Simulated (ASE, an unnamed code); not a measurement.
## Twisted 1T-ZrS2 monolayer on bilayer, 27.80° (117 atoms): a reference run and its variants

The cell holds 117 atoms: 39 Zr and 78 S. Cell: a = 13.196 Å, b = 13.196 Å, c = 27.090 Å, α = 90.0°, β = 90.0°, γ = 120.0°. It derives from ZrS2 (1T-ZrS2). 1T-ZrS2 (a = 3.66 Å) under 1T-ZrS2 (a = 3.66 Å), monolayer on bilayer, commensurate cell of 13 unit cells a layer, twist 27.80 deg; facing planes 3.11, 3.22 Å apart; 12 Å of vacuum; layers as built, displaced by a Gaussian of 0.01 Å. Regions: layer 1, 39 atoms (13 Zr and 26 S); layer 2, 39 atoms (13 Zr and 26 S); layer 3, 39 atoms (13 Zr and 26 S). Vacuum lies along c.

Geometry: as built.

Reference run: Kohn-Sham DFT, PBE+D3(BJ), PAW (set soft_2), plane waves (unnamed code), cutoff 420 eV, Γ point, gaussian smearing of 0.025 eV.

```
r.m.s. force component                           : 0.1113 eV/Å
gap (highest filled to lowest empty level) : 1.486 eV
SCF cycles                                       : 10
time                                             : 2.4 min on 4 threads of Arm Neoverse V1, shared host
```

**Question.** The same geometry is run again with each of these changes. How far do the results move, and how long does each run take?
- dispersion D4
- k-mesh 2×2×1
- cutoff 250 eV
- functional r2SCAN+D3(BJ) (500 eV)
- cutoff 200 eV
- accuracy high
- scf.mixing.preconditioner = "ldos"

Each row is set against the plane-wave reference (Kohn-Sham DFT, PBE+D3(BJ), PAW (set soft_2), plane waves; r.m.s. force component 0.111 eV/Å). Energies are set beside the reference only for runs with its functional, potentials and electron count. Times are for 4 threads of Arm Neoverse V1, shared host. The reference's time includes grids, which some other runs skip.

```
                               run  Δ force, r.m.s. (meV/Å)  share of r.m.s. force (%)  Δ energy (meV/atom)  Δ gap (eV)  cycles     time  host memory (GiB)
                         reference                        -                          -                    -           -      10  2.4 min                5.8
                     dispersion D4                     12.1                       10.9                    -           0      10  2.2 min                5.8
                      k-mesh 2×2×1                     22.2                       19.9                -4.12      -0.514      12   17 min                 13
                     cutoff 250 eV                     33.4                       30.0                  115     -0.0077      10     65 s                3.0
 functional r2SCAN+D3(BJ) (500 eV)                     43.0                       38.6                    -       0.339      10  4.4 min                 12
                     cutoff 200 eV                     45.4                       40.8                  661      -0.029      11     59 s                2.3
                     accuracy high                    0.001                     7.0e-4                    0           0      10  2.3 min                6.2
scf.mixing.preconditioner = "ldos"                    0.008                     0.0075                    0           0      13  2.7 min                5.8
```

Accuracy high had no effect here: forces stay within 0.002 meV/Å and the energy within 0.002 meV/atom. Among the changes of functional, dispersion, potentials or spin set against this reference, functional r2SCAN+D3(BJ) (500 eV) moves the forces most, by 43 meV/Å r.m.s. (39 %). Among numerical settings that move the forces the force difference runs from 0.008 meV/Å (scf.mixing.preconditioner = "ldos") to 45 meV/Å (cutoff 200 eV). The tighter setting k-mesh 2×2×1 moves forces by 20 %, so the reference isn't converged in that respect. 

[Logs are printed without paths, hosts, clocks, repeated set-up lines and the standing remarks that a program may print on its own settings, such as how far it seeks lower states.]

[Hosts, paths, dates, database ids (printed as entryN), source tags and the programs' standing remarks are cut or masked in the printed files.]
